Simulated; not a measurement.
## Cr wire along [111], 3 atoms a period: bands by functional and under strain

Aim: is the Cr wire along [111], 3 atoms a period a metal or a semiconductor?

Program: an electronic-structure code. Level of theory: DFT PBE, plane waves, PAW; relaxation of a wire's period, in the first sound run; inputs show where later runs differ. Results are calculated unless marked as measured.

### Step 1. Starting point

The cell holds 3 atoms: 3 Cr. Its edges and angles: a = 8.815 Å, b = 9.127 Å, c = 2.468 Å, α = 90.0°, β = 90.0°, γ = 90.0°. Vacuum lies along a and b. The structure's axis is c.

### Step 2. Relaxing the period

Band widths follow the bond lengths, so the wire is relaxed first. The atoms and the third cell vector are free; the box across stays fixed as vacuum. Moments are seeded so that a magnetic state can form if it lies lower. A Fermi-Dirac smearing is set since the result may be a metal. The pressure printed is a third of the stress's trace over the whole box, vacuum included; only the stress along the axis is relaxed.

input.yaml reads:

```yaml
crystal:
  lattice:
    - [8.815, 0.0, 0.0]
    - [0.0, 9.127, 0.0]
    - [0.0, 0.0, 2.4681724008]
  atoms:
    - { symbol: Cr, position: [0.385706183, 0.372521091, 0.0], spin: 4.0 }
    - { symbol: Cr, position: [0.385706183, 0.62748058, 0.333333333], spin: 4.0 }
    - { symbol: Cr, position: [0.614322669, 0.500000836, 0.666666667], spin: 4.0 }
magnetization:
  spin_polarized: true
kpoints:
  mp_grid: { grid: [1, 1, 33] }
scf:
  occupations: { method: fermi_dirac, width: 0.05 }
hamiltonian:
  xc: pbe
relax:
  cell: { fix: [a, b, alpha, beta, gamma] }
  max_steps: 60
```

The run is started by

```bash
> dft run input.yaml --threads 8 --pin off --max-ram 16384MiB --backend cpu --events-out ev --progress --plain --runs-dir out
```

Numbers of over 12 decimals in the logs are rounded to 6 here.

The program printed:

```text
Engine: dft, aarch64-unknown-linux-gnu
Pseudopotentials: kind: paw
Pseudopotential: Cr, paw, valence charge 14, recommended cutoff 420 eV (normal), Cr.paw
Functional definition: PBE
  parameter kappa = 0.804
  parameter beta = 0.066725
  exchange = pbe_x(kappa = kappa, mu = beta*pi^2/3)
  correlation = pbe_c(beta = beta)
Crystal: 3 atoms, lattice volume = 198.576 Å³
Basis set: ecut = 420 eV, 3863 PW (Γ), exchange–correlation on 120×128×36 points (8 copies of the dense FFT grid, shifted against one another)
Bands: 33, of which v1, the nominal top of the filled ones, is band 21 counted from 1 (20 counted from 0)
Symmetry: 2 space group operations
Space group: P2 (ITA 3), of the structure as read, at distance tolerance 5.8e-5 Å
Magnetic group: BNS 3.1 (UNI 8), of the structure as read, at distance tolerance 5.8e-5 Å
k-points: 17 of 33
Non-local potential: Cr, projectors of the file, l = 0: 3, l = 1: 2, l = 2: 3, l = 3: 1
PAW form: soft (Blöchl's): semilocal exchange-correlation on the pseudo side does not see the compensation charge
PAW one-centre angular grid: Cr, 590 points (default); XC on 64 Gauss nodes
Initial density: superposition of atomic densities (neutral atoms: chi_scale 0, normalization atom)
Starting moments: Σ|m| = 12 μB on 3 of 3 sites
Initial wavefunctions: pseudopotential atomic-orbital guess
Functional: x = pbe(κ = 0.804, μ = 0.219515), c = pbe(β = 0.066725)
SCF iter   1: F=—  HF=-10125.887310 eV  |F-HF|=—  |Δ(HF+E_count)|=         —  Δρ=3.60e-2 (↑3.60e-2 ↓2.16e-2)  dr2=7.86e0  dr2_m=7.00e-1  M=10.284 μB ∫|m|=10.285 μB  β_m=0.30  ethr=3.10e-3  ⟨swp⟩=8.1  Hψ=5181  notcnv=0
Mixer restart at iter 1: flushing history
preconditioner: auto → LDOS  [metal: Δε(μ)=0.026 eV  Ē_g=4.936 eV  σ=0.050 eV  W_gap=0.13  n_scr=26 (ndim 8)  ℏωp=11.2 eV  f_vac=0.579  D(μ)=7.18/eV (n_scr^D=46)]
spin=Collinear: LDOS preconditioning applied to the charge; magnetization (m = ρ↑ − ρ↓) channel mixes plain (no charge-response kernel on spin).
SCF iter   2: F=—  HF=-10124.123577 eV  |F-HF|=—  |Δ(HF+E_count)|=    1.76e0  Δρ=1.61e-2 (↑1.61e-2 ↓1.38e-2)  dr2=1.42e0  dr2_m=2.35e-1  M=10.542 μB ∫|m|=10.542 μB  β_m=0.40  ethr=3.10e-3  ⟨swp⟩=3.1  Hψ=2519  notcnv=0  defer=60
SCF iter   3: F=—  HF=-10124.103707 eV  |F-HF|=—  |Δ(HF+E_count)|=   1.99e-2  Δρ=9.71e-3 (↑9.71e-3 ↓8.52e-3)  dr2=1.17e-1  dr2_m=1.22e-1  M=10.323 μB ∫|m|=10.330 μB  β_m=0.67  ethr=3.10e-3  ⟨swp⟩=2.0  Hψ=1895  notcnv=0  defer=60
SCF iter   4: F=—  HF=-10127.356038 eV  |F-HF|=—  |Δ(HF+E_count)|=         —  Δρ=7.54e-2 (↑7.54e-2 ↓6.35e-2)  dr2=6.24e-1  dr2_m=8.62e0  M=4.532 μB ∫|m|=4.677 μB  β_m=1.00  ethr=2.78e-4  ⟨swp⟩=3.3  Hψ=2216  notcnv=0  defer=62  κ⁻¹=5.0e-3(r=2)
SCF iter   5: F=—  HF=-10126.072760 eV  |F-HF|=—  |Δ(HF+E_count)|=    1.28e0  Δρ=3.52e-2 (↑3.52e-2 ↓1.28e-2)  dr2=2.24e0  dr2_m=7.43e-1  M=4.243 μB ∫|m|=4.325 μB  β_m=0.67  ethr=1.19e-4  ⟨swp⟩=3.2  Hψ=2893  notcnv=0  defer=62
SCF iter   6: F=—  HF=-10125.216750 eV  |F-HF|=—  |Δ(HF+E_count)|=   8.56e-1  Δρ=9.33e-3 (↑8.53e-3 ↓9.33e-3)  dr2=1.29e-2  dr2_m=1.40e-1  M=4.393 μB ∫|m|=4.475 μB  β_m=0.84  ethr=1.19e-4  ⟨swp⟩=3.3  Hψ=3016  notcnv=0  defer=69
SCF iter   7: F=—  HF=-10125.243309 eV  |F-HF|=—  |Δ(HF+E_count)|=   2.66e-2  Δρ=5.65e-3 (↑5.65e-3 ↓1.44e-3)  dr2=5.60e-2  dr2_m=1.42e-2  M=4.236 μB ∫|m|=4.329 μB  β_m=0.87  ethr=3.06e-5  ⟨swp⟩=2.1  Hψ=2406  notcnv=0  defer=62
SCF iter   8: F=—  HF=-10125.227640 eV  |F-HF|=—  |Δ(HF+E_count)|=   1.57e-2  Δρ=2.00e-3 (↑2.00e-3 ↓9.99e-4)  dr2=7.37e-3  dr2_m=3.35e-3  M=4.259 μB ∫|m|=4.354 μB  β_m=0.71  ethr=3.06e-5  ⟨swp⟩=2.0  Hψ=2182  notcnv=0  defer=62
SCF iter   9: F=—  HF=-10125.225197 eV  |F-HF|=—  |Δ(HF+E_count)|=   2.44e-3  Δρ=3.11e-4 (↑3.11e-4 ↓1.69e-4)  dr2=1.04e-4  dr2_m=8.55e-5  M=4.261 μB ∫|m|=4.355 μB  β_m=0.85  ethr=1.75e-5  ⟨swp⟩=2.0  Hψ=1746  notcnv=0  defer=62
SCF iter  10: F=—  HF=-10125.225234 eV  |F-HF|=—  |Δ(HF+E_count)|=   3.66e-5  Δρ=1.81e-4 (↑1.81e-4 ↓1.37e-4)  dr2=1.99e-5  dr2_m=4.39e-5  M=4.257 μB ∫|m|=4.351 μB  β_m=0.91  ethr=2.49e-7  ⟨swp⟩=2.6  Hψ=1895  notcnv=0  defer=62
SCF iter  11: F=—  HF=-10125.225233 eV  |F-HF|=—  |Δ(HF+E_count)|=   7.45e-7  Δρ=1.01e-4 (↑7.84e-5 ↓1.01e-4)  dr2=2.85e-6  dr2_m=1.43e-5  M=4.257 μB ∫|m|=4.350 μB  β_m=0.96  ethr=4.75e-8  ⟨swp⟩=2.8  Hψ=1957  notcnv=0  defer=62
SCF iter  12: F=—  HF=-10125.225249 eV  |F-HF|=—  |Δ(HF+E_count)|=   1.61e-5  Δρ=2.08e-4 (↑2.08e-4 ↓1.17e-4)  dr2=2.15e-5  dr2_m=4.67e-5  M=4.256 μB ∫|m|=4.349 μB  β_m=0.98  ethr=6.79e-9  ⟨swp⟩=2.3  Hψ=1941  notcnv=0  defer=62  recentre
SCF iter  13: F=-10125.225222 eV  HF=-10125.225246 eV  |F-HF|=2.35e-5  |Δ(HF+E_count)|=   3.72e-6  Δρ=8.07e-5 (↑4.28e-5 ↓8.07e-5)  dr2=2.45e-5  dr2_m=1.53e-6  M=4.256 μB ∫|m|=4.349 μB  β_m=0.98  ethr=6.79e-9  ⟨swp⟩=3.1  Hψ=2107  notcnv=0  defer=62
SCF iter  14: F=-10125.225245 eV  HF=-10125.225280 eV  |F-HF|=3.53e-5  |Δ(HF+E_count)|=   3.43e-5  Δρ=2.16e-4 (↑2.16e-4 ↓1.25e-4)  dr2=3.26e-5  dr2_m=5.03e-5  M=4.255 μB ∫|m|=4.348 μB  β_m=0.99  ethr=6.79e-9  ⟨swp⟩=3.0  Hψ=2197  notcnv=0  defer=62
SCF iter  15: F=-10125.225282 eV  HF=-10125.225315 eV  |F-HF|=3.35e-5  |Δ(HF+E_count)|=   3.56e-5  Δρ=2.15e-4 (↑2.15e-4 ↓1.21e-4)  dr2=2.91e-5  dr2_m=4.90e-5  M=4.253 μB ∫|m|=4.347 μB  β_m=0.38  ethr=6.79e-9  ⟨swp⟩=3.0  Hψ=2207  notcnv=0  defer=62
SCF iter  16: F=-10125.225344 eV  HF=-10125.225344 eV  |F-HF|=7.08e-8  |Δ(HF+E_count)|=   2.84e-5  Δρ=5.15e-5 (↑5.15e-5 ↓4.20e-5)  dr2=2.51e-6  dr2_m=3.42e-6  M=4.249 μB ∫|m|=4.345 μB  β_m=0.77  ethr=6.79e-9  ⟨swp⟩=3.7  Hψ=2442  notcnv=0  defer=62
SCF iter  17: F=-10125.225345 eV  HF=-10125.225345 eV  |F-HF|=6.87e-7  |Δ(HF+E_count)|=   1.48e-6  Δρ=5.69e-5 (↑5.69e-5 ↓4.72e-5)  dr2=1.30e-6  dr2_m=4.59e-6  M=4.250 μB ∫|m|=4.346 μB  β_m=0.89  ethr=5.98e-9  ⟨swp⟩=2.0  Hψ=1829  notcnv=0  defer=62
SCF iter  18: F=-10125.225352 eV  HF=-10125.225353 eV  |F-HF|=6.80e-7  |Δ(HF+E_count)|=   7.35e-6  Δρ=3.39e-5 (↑3.39e-5 ↓2.60e-5)  dr2=5.21e-7  dr2_m=1.50e-6  M=4.248 μB ∫|m|=4.345 μB  β_m=0.92  ethr=3.09e-9  ⟨swp⟩=3.0  Hψ=2192  notcnv=0  defer=62
SCF iter  19: F=-10125.225350 eV  HF=-10125.225352 eV  |F-HF|=1.29e-6  |Δ(HF+E_count)|=   9.79e-7  Δρ=6.31e-5 (↑6.31e-5 ↓5.54e-5)  dr2=6.28e-7  dr2_m=6.30e-6  M=4.245 μB ∫|m|=4.344 μB  β_m=0.85  ethr=1.24e-9  ⟨swp⟩=4.1  Hψ=2651  notcnv=0  defer=62  recentre
SCF iter  20: F=-10125.225354 eV  HF=-10125.225354 eV  |F-HF|=7.24e-8  |Δ(HF+E_count)|=   2.80e-6  Δρ=1.00e-5 (↑1.00e-5 ↓7.88e-6)  dr2=7.26e-8  dr2_m=1.26e-7  M=4.247 μB ∫|m|=4.345 μB  β_m=0.92  ethr=1.24e-9  ⟨swp⟩=3.8  Hψ=2421  notcnv=0  defer=62
[...]
Initial wavefunctions: pseudopotential atomic-orbital guess (no wavefunctions were taken with the density)
iter 1 solved again at ethr=2.51e-6 eV; its pass at ethr=3.10e-3 eV (dr2=1.06e-3 eV) is discarded
SCF iter   1: F=—  HF=-10126.293601 eV  |F-HF|=—  |Δ(HF+E_count)|=         —  Δρ=7.16e-5 (↑7.16e-5 ↓6.76e-5)  dr2=7.75e-6  dr2_m=3.89e-7  M=0.797 μB ∫|m|=4.764 μB  β_m=0.65  ethr=2.51e-6  ⟨swp⟩=3.0  Hψ=7801  notcnv=0
eigensolver tolerance schedule: the retry pair's looser diagonalisation over-reported the residual by 135.20 of it (diagonalisation noise at 0.12 of the residual, at the tolerance the schedule requests for it); recorded, not acted on — ethr = c·dr2/N_el stays at c = 1.0e-1
preconditioner: auto → LDOS  [metal: Δε(μ)=0.015 eV  Ē_g=4.292 eV  σ=0.050 eV  W_gap=0.07  n_scr=12 (ndim 8)  ℏωp=11.1 eV  f_vac=0.633  D(μ)=3.01/eV (n_scr^D=20)]
spin=Collinear: LDOS preconditioning applied to the charge; magnetization (m = ρ↑ − ρ↓) channel mixes plain (no charge-response kernel on spin).
SCF iter   2: F=—  HF=-10126.296532 eV  |F-HF|=—  |Δ(HF+E_count)|=   2.93e-3  Δρ=2.68e-5 (↑2.68e-5 ↓2.40e-5)  dr2=3.07e-6  dr2_m=7.40e-8  M=0.797 μB ∫|m|=4.763 μB  β_m=0.39  ethr=1.84e-8  ⟨swp⟩=3.1  Hψ=2116  notcnv=0
SCF iter   3: F=—  HF=-10126.296580 eV  |F-HF|=—  |Δ(HF+E_count)|=   4.78e-5  Δρ=2.42e-5 (↑2.42e-5 ↓2.28e-5)  dr2=6.01e-7  dr2_m=4.35e-8  M=0.797 μB ∫|m|=4.763 μB  β_m=0.65  ethr=7.30e-9  ⟨swp⟩=1.8  Hψ=1273  notcnv=0
SCF iter   4: F=—  HF=-10126.297125 eV  |F-HF|=—  |Δ(HF+E_count)|=   5.45e-4  Δρ=8.86e-6 (↑8.86e-6 ↓8.21e-6)  dr2=4.38e-7  dr2_m=8.89e-9  M=0.797 μB ∫|m|=4.764 μB  β_m=0.75  ethr=1.43e-9  ⟨swp⟩=3.4  Hψ=2174  notcnv=0
SCF iter   5: F=—  HF=-10126.297228 eV  |F-HF|=—  |Δ(HF+E_count)|=   1.03e-4  Δρ=3.19e-6 (↑3.19e-6 ↓2.84e-6)  dr2=5.21e-8  dr2_m=4.59e-9  M=0.797 μB ∫|m|=4.764 μB  β_m=0.82  ethr=1.04e-9  ⟨swp⟩=2.9  Hψ=2065  notcnv=0
SCF iter   6: F=—  HF=-10126.297248 eV  |F-HF|=—  |Δ(HF+E_count)|=   2.02e-5  Δρ=1.10e-6 (↑9.28e-7 ↓1.10e-6)  dr2=4.70e-9  dr2_m=6.87e-10  M=0.797 μB ∫|m|=4.764 μB  β_m=0.79  ethr=1.24e-10  ⟨swp⟩=2.9  Hψ=1695  notcnv=0
SCF iter   7: F=—  HF=-10126.297249 eV  |F-HF|=—  |Δ(HF+E_count)|=   7.73e-7  Δρ=1.21e-6 (↑1.21e-6 ↓8.70e-7)  dr2=1.21e-9  dr2_m=1.70e-9  M=0.797 μB ∫|m|=4.764 μB  β_m=0.85  ethr=1.12e-11  ⟨swp⟩=2.8  Hψ=2054  notcnv=0
SCF iter   8: F=—  HF=-10126.297250 eV  |F-HF|=—  |Δ(HF+E_count)|=   9.06e-7  Δρ=8.80e-7 (↑8.80e-7 ↓5.40e-7)  dr2=6.27e-9  dr2_m=6.26e-10  M=0.797 μB ∫|m|=4.764 μB  β_m=0.85  ethr=2.89e-12  ⟨swp⟩=4.8  Hψ=2922  notcnv=0
SCF iter   9: F=—  HF=-10126.297250 eV  |F-HF|=—  |Δ(HF+E_count)|=   5.91e-8  Δρ=6.52e-7 (↑6.52e-7 ↓4.24e-7)  dr2=3.46e-9  dr2_m=3.47e-10  M=0.797 μB ∫|m|=4.764 μB  β_m=0.93  ethr=2.89e-12  ⟨swp⟩=2.8  Hψ=1640  notcnv=0
SCF iter  10: F=—  HF=-10126.297250 eV  |F-HF|=—  |Δ(HF+E_count)|=   3.45e-8  Δρ=3.28e-7 (↑3.28e-7 ↓2.66e-7)  dr2=1.43e-9  dr2_m=9.30e-11  M=0.797 μB ∫|m|=4.764 μB  β_m=0.89  ethr=2.89e-12  ⟨swp⟩=2.8  Hψ=1660  notcnv=0
SCF iter  11: F=—  HF=-10126.297250 eV  |F-HF|=—  |Δ(HF+E_count)|=   1.94e-8  Δρ=1.20e-7 (↑1.20e-7 ↓8.09e-8)  dr2=1.79e-10  dr2_m=7.67e-12  M=0.797 μB ∫|m|=4.764 μB  β_m=0.89  ethr=2.89e-12  ⟨swp⟩=2.8  Hψ=1646  notcnv=0
SCF iter  12: F=—  HF=-10126.297250 eV  |F-HF|=—  |Δ(HF+E_count)|=   2.45e-9  Δρ=4.43e-8 (↑4.36e-8 ↓4.43e-8)  dr2=7.89e-12  dr2_m=2.62e-12  M=0.797 μB ∫|m|=4.764 μB  β_m=0.89  ethr=1.00e-12  ⟨swp⟩=2.8  Hψ=1625  notcnv=0
SCF iter  13: F=—  HF=-10126.297250 eV  |F-HF|=—  |Δ(HF+E_count)|=  3.64e-12  Δρ=6.81e-8 (↑6.81e-8 ↓5.48e-8)  dr2=7.41e-11  dr2_m=5.32e-13  M=0.797 μB ∫|m|=4.764 μB  β_m=0.78  ethr=1.00e-12  ⟨swp⟩=2.1  Hψ=1411  notcnv=0
SCF iter  14: F=-10126.297250 eV  HF=-10126.297250 eV  |F-HF|=4.00e-11  |Δ(HF+E_count)|=  1.84e-10  Δρ=2.14e-8 (↑2.14e-8 ↓2.03e-8)  dr2=1.08e-11  dr2_m=1.15e-13  M=0.797 μB ∫|m|=4.764 μB  ethr=1.00e-12  ⟨swp⟩=4.2  Hψ=3870  notcnv=0
the starting moments were not kept: 2 of 3 ended reversed and 1 kept their direction, counting a site from 0.1 μB. The largest reversed, site 0 (counted from 0, in the order of the report's site_moments_mub), started with +4.0 μB and closes at -6.6e-1 μB in its sphere. The net magnetisation is 7.9e-1 μB in size, at most 0.1 of the 12 μB that the starting moments add up to as vectors.
SCF 11 converged in 14 iterations: F = -10126.297250 eV  dr2 = 1.08e-11
relax step  11: F+E_penalty+E_count = -10126.29724982 eV  Δ(F+E_penalty+E_count) = -2.049e-4 eV  max|allowed force component| = 7.868e-3 eV/Å  Δτ_max = 0.0000 Å  P = +0.057 GPa  Ω = 201.130 Å³  fix = [a, b, alpha, beta, gamma]  reactions: a +0.062, b +0.075 GPa; alpha -0.025 GPa/rad  stress off target by 3.22e-2 GPa on what of the cell is left free  SCF on the basis re-selected at this cell (its energy is not comparable with the rows above)  (14 SCF iters)
basis re-selected at this cell: Δ(F+E_penalty+E_count) = -2.049e-4 eV, ΔP = +0.005 GPa vs the last step (what re-selecting the basis moved, of the pressure what is left beyond the Pulay correction that the steps carried, after the strain that the cell walked since its last selection, with what the two solves' SCF thresholds leave and, on support functions, any second-order correction that the steps lacked; it is no m [...]
an SCF from ferrimagnetic starting moments (4.00, -4.00, 4.00 Bohr magnetons, atom by atom) was not made, so that it is not known whether that order lies lower: the deck asks for what bars it, or types moments that do (magnetization.spin_polarized, in the input reference, names some of the keys), or the run goes by scf.lower_state_search: light, the default, which as a rule tries one only behind a close that has lost [...]
SCF converged after 14 iterations
Magnetization: 0.7970 μB (21.3985 up, 20.6015 down)
Absolute magnetization: 4.7608 μB (∫|ρ↑−ρ↓|, with the PAW one-centre terms)
Spin contamination: 1.5877 ħ² per cell (⟨S²⟩ above its minimum at these occupations)
Per-site moments (μB) at R_I (Å): [(-0.656962, 0.809165), (-0.656962, 0.809165), (2.120438, 0.958224)]
Free energy (F): -10126.297250 eV
Harris-Foulkes:  -10126.297250 eV  (|F-HF|=4.00e-11)
Internal energy: -10126.272198 eV  (E = F + TS)
E sigma→0 (E₀):  -10126.284724 eV
Entropy (-TS):   -0.025051 eV (-8.350 meV/atom)
Fermi energy:    0.293446 eV
--- Per-component energies (eV) ---
  E_band       = -1216.109824
  E_kinetic    = 1031.638659
  E_local      = -15996.977880  (includes V_loc(G=0)·N_el)
  E_nonlocal   = 252.131793
  E_hartree    = 7381.297130
  E_xc         = -412.860860
  E_vxc        = -525.997553  (∫ρ·V_xc dr)
  E_paw        = -3597.363993  (= ΣΔE_a)
  E_vpaw       = -739.500066  (= ΣTr[D̂ρ^β])
  E_aug_tail   = 0.001087  (compensation charges beyond the density's cutoff)
  E_ewald      = 1215.861866
  E_smearing   = -0.025051  (= −TS)
  E_closure    = -0.000000  (closes the sum)
  Σ components = -10126.297250   (vs F -10126.297250, Δ=0.00e0)
--- Forces (eV/Å), atoms counted from 1 ---
  atom   1  Cr    -0.00034984    -0.00111143    -0.00786765
  atom   2  Cr    -0.00034984     0.00111143     0.00786765
  atom   3  Cr     0.00069001    -0.00000000    -0.00000000
  max |Σ_I F_I| component: 9.66e-6 eV/Å
--- Stress (GPa, compression-positive) ---
        0.061853      -0.000000      -0.000000
       -0.000000       0.075494       0.025250
       -0.000000       0.025250       0.032159
  P = ⅓ Tr σ = 0.0565 GPa (0.565 kbar)
--- Relaxed structure (10 steps of the walk, 10 accepted, 1 SCFs on fresh bases) ---
  F+E_penalty+E_count = -10126.29724982 eV   max|allowed force component| = 7.868e-3 eV/Å   (the final SCF, on the basis selected at the relaxed cell)
  cell:  # Å, volume = 201.1296 Å³
    - [8.815, 0, 0]
    - [0, 9.127, 0]
    - [0, 0, 2.499917]
  atoms:
    - { symbol: Cr, position: [0.389294, 0.398664, 0.036090] }
    - { symbol: Cr, position: [0.389294, 0.601336, 0.297243] }
    - { symbol: Cr, position: [0.607147, 0.500000, 0.666667] }
```

Wall time 46 s (8 threads of Arm Neoverse V2, shared host); peak memory 0.7 GiB.

Relaxation path:

```csv
step,energy less that of the first step (eV),largest force component (eV/Å),pressure (GPa),volume (Å³)
1,0.0000,2.3554,-4.69,198.58
2,-0.8199,0.9994,-1.57,190.69
3,-0.8662,0.8464,1.63,188.45
4,-0.9134,0.0872,0.09,190.09
5,-0.9804,0.5007,0.68,191.38
6,-1.0074,0.2758,0.39,193.06
7,-1.0651,0.2837,-0.28,201.17
8,-1.0701,0.1339,-0.09,200.49
9,-1.0716,0.0524,0.09,201.15
10,-1.0717,0.0079,0.05,201.13
11*,-1.0719,0.0079,0.06,201.13
```

Relaxation steps marked * repeat the geometry before them on a plane-wave basis chosen anew for their cell, so energy and pressure can jump there.

The run keeps the 2 symmetry operations that it works with, so distortions that break them were not tested.

```csv
cell as run,before,after,change
c (Å),2.468,2.500,+1.3 %
```

The atoms that moved most (Å, along periodic axes as changes of fractional coordinates times the final cell, across vacuum about the mean position):

```csv
atom,dx,dy,dz,length
Cr1,0.032,0.239,0.090,0.257
Cr2,0.032,-0.239,-0.090,0.257
Cr3,-0.063,0.000,0.000,0.063
```

Final coordinates:

```xyz
3
Lattice="8.8150 0.0000 0.0000 0.0000 9.1270 0.0000 0.0000 0.0000 2.4999" Properties=species:S:1:pos:R:3
Cr    3.4316    3.6386    0.0902
Cr    3.4316    5.4884    0.7431
Cr    5.3520    4.5635    1.6666
```

Numbers from this step:

```
energy at zero smearing    : -10126.2847 eV
total moment               : 0.7970 μB
absolute moment            : 4.761 μB
cell length along the wire : 2.500 Å
```

Site moment by atom:

```csv
atom,site moment (μB)
Cr1,-0.66
Cr2,-0.66
Cr3,2.12
```

The cell's length comes to 2.500 Å with an absolute moment of 4.76 μB a cell.

(Part 1 of 3 ends here.)

[Logs are printed without paths, hosts, clocks, repeated set-up lines and the standing remarks that a program may print on its own settings, such as how far it seeks lower states.]

[Hosts, paths, dates, database ids (printed as entryN), source tags and the programs' standing remarks are cut or masked in the printed files.]
